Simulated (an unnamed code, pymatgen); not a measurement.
## Li2ScBr4: Debye–Waller damping

Space group I4/mmm (no. 139), a = 5.4642 Å, c = 11.4140 Å.

```csv
site,atom,x,y,z
4c,Br,0,1/2,0
4e,Br,0,0,0.2421
2a,Sc,0,0,0
4d,Li,0,1/2,1/4
```

The structure is made up (other elements in a known structure type) and was relaxed with DFT (PBE) in that symmetry; it need not be stable.

These are simulated lines (pymatgen; kinematic powder X-ray diffraction, neutral independent atoms without anomalous dispersion, Lorentz-polarisation factor of an unpolarised beam without monochromator).

Radiation: Cu Kα (mean) X-rays, λ = 1.54184 Å; lines of intensity 0.5 or more, those present in all columns. Columns: (0) no thermal factor; (1) isotropic B of 1.6 Å² (Br), 1.75 Å² (Sc) and 2.57 Å² (Li); (2) isotropic B of 3.2 Å² (Br), 3.5 Å² (Sc) and 5.14 Å² (Li); (3) larger B, to be found. The cell is held.

```
2θ (°)  hkl  s² (Å⁻²)  I (0)  I (1)  I (2)  I (3)
 15.53  002    0.0077    1.8    1.9    2.0    2.2
 18.00  101    0.0103   11.9   12.3   12.8   13.9
 23.02  110    0.0167    1.4    1.4    1.4    1.5
 27.89  112    0.0244  100.0  100.0  100.0  100.0
 28.59  103    0.0256    0.6    0.5    0.5    0.5
 31.35  004    0.0307   35.9   35.0   34.1   32.4
 32.78  200    0.0335   64.6   62.4   60.2   56.2
 36.46  202    0.0412    0.8    0.8    0.7    0.7
 37.64  211    0.0438    3.3    3.1    2.9    2.5
 42.94  105    0.0563    2.9    2.6    2.3    1.8
 45.99  204    0.0642   47.8   41.7   36.4   27.8
 47.04  220    0.0670   22.7   19.6   17.0   12.7
 53.71  116    0.0858   14.9   12.3   10.2    7.0
```

**Question.** What mean B follows from the first and last columns?

ln(I/I₀) falls as −2B s², with s = sin θ/λ. The slope over the lines that keep I > 1.5 is -12.76 Å², so B ≈ 6.38 Å². The last column used isotropic B of 6.4 Å² (Br), 7 Å² (Sc) and 10.28 Å² (Li); the stronger scatterers weigh most. In terms of ⟨u²⟩ = B/8π², that is 0.0808 Å².

Measured cost of this study's runs, whether or not they are used above (Li2ScBr4), all on 4 threads of Intel Xeon 6975P-C (Granite Rapids), shared host:

| program | run | level | atoms | k-mesh | cutoff | runs | wall time |
| --- | --- | --- | --- | --- | --- | --- | --- |
| pymatgen | X-ray powder pattern | – | – | – | – | 4 | 0.97 to 1.1 s each |
| unnamed code | cell relaxation | PBE | 7 | 7×7×7 | 420 eV | 1 | 8.5 s |

[Logs are printed without paths, hosts, clocks, repeated set-up lines and the standing remarks that a program may print on its own settings, such as how far it seeks lower states.]

[A formula made up here can match a known compound.]
